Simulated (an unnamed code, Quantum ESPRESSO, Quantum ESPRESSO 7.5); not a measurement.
**From contact to tunnelling: a Al chain with one bond drawn out**

Aim: how the conductance falls as the barrier grows, for a Al chain with one bond drawn out.

Method: plane-wave DFT, PBE, GBRV ultrasoft pseudopotentials (cross-check by the unnamed code with PAW datasets), in Quantum ESPRESSO 7.5.

## Step 1: Set-up

The cell holds 12 atoms: 12 Al. Cell: a = 7.500 Å, b = 7.500 Å, c = 29.300 Å, α = 90.0°, β = 90.0°, γ = 90.0°. Regions: left lead, 6 atoms (6 Al); right lead, 6 atoms (6 Al). Vacuum lies along a and b. The structure is stacked along c, and the current runs across the ab planes.

## Step 2: SCF with pw.x, 0.5 Å

One periodic cell holds a stretch of lead, the junction and more lead; the atoms stay as built.

j0.scf.in

```
&control
  prefix = 'j0.scf'
  outdir = './out'
  pseudo_dir = './pseudo'
  calculation = 'scf'
  tprnfor = .true.
/
&system
  ibrav = 0
  nat = 12
  ntyp = 1
  ecutwfc = 34
  ecutrho = 170
  occupations = 'smearing'
  smearing = 'mv'
  degauss = 0.01
/
&electrons
  conv_thr = 1e-07
  mixing_beta = 0.25
  electron_maxstep = 120
  mixing_mode = 'local-TF'
/
ATOMIC_SPECIES
  Al  26.9815  al_pbe_v1.uspp.F.UPF
CELL_PARAMETERS angstrom
  7.50000000000000 0.00000000000000 0.00000000000000
  0.00000000000000 7.50000000000000 0.00000000000000
  0.00000000000000 0.00000000000000 29.30000000000000
ATOMIC_POSITIONS crystal
  Al  0.500000000000 0.500000000000 0.000000000000
  Al  0.500000000000 0.500000000000 0.081911262799
  Al  0.500000000000 0.500000000000 0.163822525597
  Al  0.500000000000 0.500000000000 0.245733788396
  Al  0.500000000000 0.500000000000 0.327645051195
  Al  0.500000000000 0.500000000000 0.409556313993
  Al  0.500000000000 0.500000000000 0.508532423208
  Al  0.500000000000 0.500000000000 0.590443686007
  Al  0.500000000000 0.500000000000 0.672354948805
  Al  0.500000000000 0.500000000000 0.754266211604
  Al  0.500000000000 0.500000000000 0.836177474403
  Al  0.500000000000 0.500000000000 0.918088737201
K_POINTS automatic
  1 1 3 0 0 0
```

Launch:

```bash
$ OMP_NUM_THREADS=1 mpirun -n 4 pw.x -nk 1 -in j0.scf.in > j0.scf.out
```

Output:

```text
Program PWSCF v.7.5 starts
[citation notice left out]

     Parallel version (MPI & OpenMP), running on       4 processor cores
     Number of MPI processes:                 4
     Threads/MPI process:                     1

     MPI processes distributed on     1 nodes
[...]
Current dimensions of program PWSCF are:
     Max number of different atomic species (ntypx) = 10
     Max number of k-points (npk) =  40000
     Max angular momentum in pseudopotentials (lmaxx) =  4
     Message from routine setup:
     using ibrav=0 with symmetry is DISCOURAGED, use correct ibrav instead

     R & G space division:  proc/nbgrp/npool/nimage =       4
     Subspace diagonalization in iterative solution of the eigenvalue problem:
     a serial algorithm will be used

     Parallelization info
     --------------------
     sticks:   dense  smooth     PW     G-vecs:    dense   smooth      PW
     Min         677     544    138               104097    74478    9496
     Max         678     545    139               104120    74489    9507
     Sum        2709    2177    553               416417   297933   38007

     Using Slab Decomposition

     bravais-lattice index     =            0
     lattice parameter (alat)  =      14.1729  a.u.
     unit-cell volume          =   11122.0988 (a.u.)^3
     number of atoms/cell      =           12
     number of atomic types    =            1
     number of electrons       =        36.00
     number of Kohn-Sham states=           22
     kinetic-energy cutoff     =      34.0000  Ry
     charge density cutoff     =     170.0000  Ry
     scf convergence threshold =      1.0E-07
     mixing beta               =       0.2500
     number of iterations used =            8  local-TF  mixing
     Exchange-correlation= SLA  PW   PBE  PBE
                           (   1   4   3   4   0   0   0)

     celldm(1)=  14.172946  celldm(2)=   0.000000  celldm(3)=   0.000000
     celldm(4)=   0.000000  celldm(5)=   0.000000  celldm(6)=   0.000000

     crystal axes: (cart. coord. in units of alat)
               a(1) = (   1.000000   0.000000   0.000000 )
               a(2) = (   0.000000   1.000000   0.000000 )
               a(3) = (   0.000000   0.000000   3.906667 )

     reciprocal axes: (cart. coord. in units 2 pi/alat)
               b(1) = (  1.000000  0.000000  0.000000 )
               b(2) = (  0.000000  1.000000  0.000000 )
               b(3) = (  0.000000  0.000000  0.255973 )

     PseudoPot. # 1 for Al read from file:
     ./pseudo/al_pbe_v1.uspp.F.UPF
     Pseudo is Ultrasoft + core correction, Zval =  3.0
     Generated by new atomic code, or converted to UPF format
     Using radial grid of  893 points,  3 beta functions with:
                l(1) =   0
                l(2) =   1
                l(3) =   2
     Q(r) pseudized with  8 coefficients,  rinner =    0.900   0.900   0.900
                                                       0.900   0.900

     atomic species   valence    mass     pseudopotential
     Al                3.00    26.98150     Al( 1.00)

      8 Sym. Ops. (no inversion) found

   Cartesian axes

     site n.     atom                  positions (alat units)
         1        Al     tau(   1) = (   0.5000000   0.5000000   0.0000000  )
         2        Al     tau(   2) = (   0.5000000   0.5000000   0.3200000  )
         3        Al     tau(   3) = (   0.5000000   0.5000000   0.6400000  )
         4        Al     tau(   4) = (   0.5000000   0.5000000   0.9600000  )
         5        Al     tau(   5) = (   0.5000000   0.5000000   1.2800000  )
         6        Al     tau(   6) = (   0.5000000   0.5000000   1.6000000  )
         7        Al     tau(   7) = (   0.5000000   0.5000000   1.9866667  )
         8        Al     tau(   8) = (   0.5000000   0.5000000   2.3066667  )
         9        Al     tau(   9) = (   0.5000000   0.5000000   2.6266667  )
        10        Al     tau(  10) = (   0.5000000   0.5000000   2.9466667  )
        11        Al     tau(  11) = (   0.5000000   0.5000000   3.2666667  )
        12        Al     tau(  12) = (   0.5000000   0.5000000   3.5866667  )

     number of k points=     2  Marzari-Vanderbilt smearing, width (Ry)=  0.0100
                       cart. coord. in units 2pi/alat
        k(    1) = (   0.0000000   0.0000000   0.0000000), wk =   0.6666667
        k(    2) = (   0.0000000   0.0000000   0.0853242), wk =   1.3333333

     Dense  grid:   416417 G-vectors     FFT dimensions: (  60,  60, 240)

     Smooth grid:   297933 G-vectors     FFT dimensions: (  54,  54, 216)

     Estimated max dynamical RAM per process >     233.02 MB

     Estimated total dynamical RAM >     932.10 MB

     Initial potential from superposition of free atoms

     starting charge      35.9704, renormalised to      36.0000

     negative rho (up, down):  8.363E-07 0.000E+00
     Starting wfcs are   48 randomized atomic wfcs

     total cpu time spent up to now is        1.2 secs

     per-process dynamical memory:    82.8 Mb

     Self-consistent Calculation

     iteration #  1     ecut=    34.00 Ry     beta= 0.25
     Davidson diagonalization with overlap
     ethr =  1.00E-02,  avg # of iterations =  2.0

     total cpu time spent up to now is        3.1 secs

     total energy              =     -78.82628667 Ry
     estimated scf accuracy    <       0.72636419 Ry

     iteration #  2     ecut=    34.00 Ry     beta= 0.25
[...]
total energy              =     -78.76553936 Ry
     estimated scf accuracy    <       0.45185674 Ry

     iteration #  3     ecut=    34.00 Ry     beta= 0.25
[...]
negative rho (up, down):  4.379E-05 0.000E+00

[...]
total energy              =     -78.75201344 Ry
     estimated scf accuracy    <       0.10793750 Ry

     iteration #  4     ecut=    34.00 Ry     beta= 0.25
[...]
negative rho (up, down):  5.248E-05 0.000E+00

[...]
total energy              =     -78.74915944 Ry
     estimated scf accuracy    <       0.04040833 Ry

     iteration #  5     ecut=    34.00 Ry     beta= 0.25
[...]
negative rho (up, down):  9.169E-06 0.000E+00

[...]
total energy              =     -78.75077496 Ry
     estimated scf accuracy    <       0.01540947 Ry

     iteration #  6     ecut=    34.00 Ry     beta= 0.25
[...]
negative rho (up, down):  3.010E-06 0.000E+00

[...]
total energy              =     -78.74985660 Ry
     estimated scf accuracy    <       0.00738317 Ry

     iteration #  7     ecut=    34.00 Ry     beta= 0.25
[...]
negative rho (up, down):  8.819E-06 0.000E+00

[...]
total energy              =     -78.75066456 Ry
     estimated scf accuracy    <       0.00279688 Ry

     iteration #  8     ecut=    34.00 Ry     beta= 0.25
[...]
total energy              =     -78.75088564 Ry
     estimated scf accuracy    <       0.00218417 Ry

     iteration #  9     ecut=    34.00 Ry     beta= 0.25
[...]
total energy              =     -78.75070697 Ry
     estimated scf accuracy    <       0.00309382 Ry

     iteration # 10     ecut=    34.00 Ry     beta= 0.25
[...]
total energy              =     -78.75082112 Ry
     estimated scf accuracy    <       0.00274412 Ry

     iteration # 11     ecut=    34.00 Ry     beta= 0.25
[...]
total energy              =     -78.75072827 Ry
     estimated scf accuracy    <       0.00246223 Ry

     iteration # 12     ecut=    34.00 Ry     beta= 0.25
[...]
negative rho (up, down):  9.126E-08 0.000E+00

[...]
total energy              =     -78.75059804 Ry
     estimated scf accuracy    <       0.00166166 Ry

     iteration # 13     ecut=    34.00 Ry     beta= 0.25
[...]
negative rho (up, down):  5.161E-07 0.000E+00

[...]
total energy              =     -78.75067661 Ry
     estimated scf accuracy    <       0.00043371 Ry

     iteration # 14     ecut=    34.00 Ry     beta= 0.25
[...]
negative rho (up, down):  5.212E-07 0.000E+00

[...]
total energy              =     -78.75072021 Ry
     estimated scf accuracy    <       0.00012791 Ry

[...]
iteration # 19     ecut=    34.00 Ry     beta= 0.25
[...]
negative rho (up, down):  3.959E-06 0.000E+00

[...]
total energy              =     -78.75071852 Ry
     estimated scf accuracy    <       0.00000377 Ry

     iteration # 20     ecut=    34.00 Ry     beta= 0.25
[...]
negative rho (up, down):  4.339E-06 0.000E+00

[...]
total energy              =     -78.75071754 Ry
     estimated scf accuracy    <       0.00000307 Ry

     iteration # 21     ecut=    34.00 Ry     beta= 0.25
[...]
negative rho (up, down):  4.796E-06 0.000E+00

[...]
total energy              =     -78.75071820 Ry
     estimated scf accuracy    <       0.00000033 Ry

     iteration # 22     ecut=    34.00 Ry     beta= 0.25
[...]
negative rho (up, down):  6.696E-06 0.000E+00

[...]
total energy              =     -78.75071846 Ry
     estimated scf accuracy    <       0.00000063 Ry

     iteration # 23     ecut=    34.00 Ry     beta= 0.25
[...]
negative rho (up, down):  8.777E-06 0.000E+00

[...]
total energy              =     -78.75071843 Ry
     estimated scf accuracy    <       0.00000075 Ry

     iteration # 24     ecut=    34.00 Ry     beta= 0.25
[...]
negative rho (up, down):  8.386E-06 0.000E+00

[...]
total energy              =     -78.75071834 Ry
     estimated scf accuracy    <       0.00000110 Ry

     iteration # 25     ecut=    34.00 Ry     beta= 0.25
[...]
negative rho (up, down):  8.053E-06 0.000E+00

[...]
total energy              =     -78.75071823 Ry
     estimated scf accuracy    <       0.00000040 Ry

     iteration # 26     ecut=    34.00 Ry     beta= 0.25
[...]
negative rho (up, down):  8.172E-06 0.000E+00

[...]
End of self-consistent calculation

          k = 0.0000 0.0000 0.0000 ( 37239 PWs)   bands (ev):

    -8.9440  -8.8047  -8.7113  -8.3248  -8.1786  -7.5099  -7.2960  -6.3530
    -6.1494  -4.9422  -4.8093  -3.8404  -2.9071  -2.9071  -2.7612  -2.7612
    -2.7142  -2.7142  -2.2965  -2.2965  -2.1986  -2.1986

          k = 0.0000 0.0000 0.0853 ( 37239 PWs)   bands (ev):

    -8.9333  -8.8499  -8.6307  -8.4521  -8.0249  -7.7046  -7.0673  -6.6466
    -5.8187  -5.3401  -4.4117  -4.0150  -2.8922  -2.8922  -2.8265  -2.8265
    -2.6120  -2.6120  -2.4475  -2.4475  -2.0187  -2.0187

     the Fermi energy is    -2.5384 ev

!    total energy              =     -78.75071834 Ry
     estimated scf accuracy    <       0.00000006 Ry
     smearing contrib. (-TS)   =       0.00314460 Ry
     internal energy E=F+TS    =     -78.75386294 Ry

     The total energy is F=E-TS. E is the sum of the following terms:
     one-electron contribution =     -40.12668170 Ry
     hartree contribution      =      24.27962178 Ry
     xc contribution           =     -48.90079753 Ry
     ewald contribution        =     -14.00600549 Ry

     convergence has been achieved in  26 iterations

     negative rho (up, down):  8.172E-06 0.000E+00

     Forces acting on atoms (cartesian axes, Ry/au):

     atom    1 type  1   force =     0.00000000    0.00000000   -0.00073546
     atom    2 type  1   force =     0.00000000    0.00000000   -0.00111044
     atom    3 type  1   force =     0.00000000    0.00000000    0.00140543
     atom    4 type  1   force =     0.00000000    0.00000000    0.00514079
     atom    5 type  1   force =     0.00000000    0.00000000   -0.00683561
     atom    6 type  1   force =     0.00000000    0.00000000    0.06831464
     atom    7 type  1   force =     0.00000000    0.00000000   -0.06832019
     atom    8 type  1   force =     0.00000000    0.00000000    0.00680651
     atom    9 type  1   force =     0.00000000    0.00000000   -0.00512453
     atom   10 type  1   force =     0.00000000    0.00000000   -0.00138681
     atom   11 type  1   force =     0.00000000    0.00000000    0.00109415
     atom   12 type  1   force =     0.00000000    0.00000000    0.00075151

     Total force =     0.097405     Total SCF correction =     0.000163

[...]
=------------------------------------------------------------------------------=
   JOB DONE.
=------------------------------------------------------------------------------=
```

Run time: 45 s. Hardware: 4 MPI ranks of Arm Neoverse V1, shared host; peak memory 0.69 GiB.

Read from the output:

```
free energy  : -1071.4581 eV
Fermi energy : -2.538 eV
```

The run needed 26 iterations to bring the estimated error under 1e-07 Ry; the largest force on any atom, held or free, is 1.76 eV/Å.

(Continued in part 2 of 5.)

[Logs are printed without paths, hosts, clocks, repeated set-up lines and the standing remarks that a program may print on its own settings, such as how far it seeks lower states.]

[Hosts, paths, dates, database ids (printed as entryN), source tags and the programs' standing remarks are cut or masked in the printed files.]

[Maps of the electrostatic potential energy from the unnamed code leave out the sawtooth potential of an applied field or a dipole correction, so their vacuum need not be flat; planar profiles and work functions include it.]
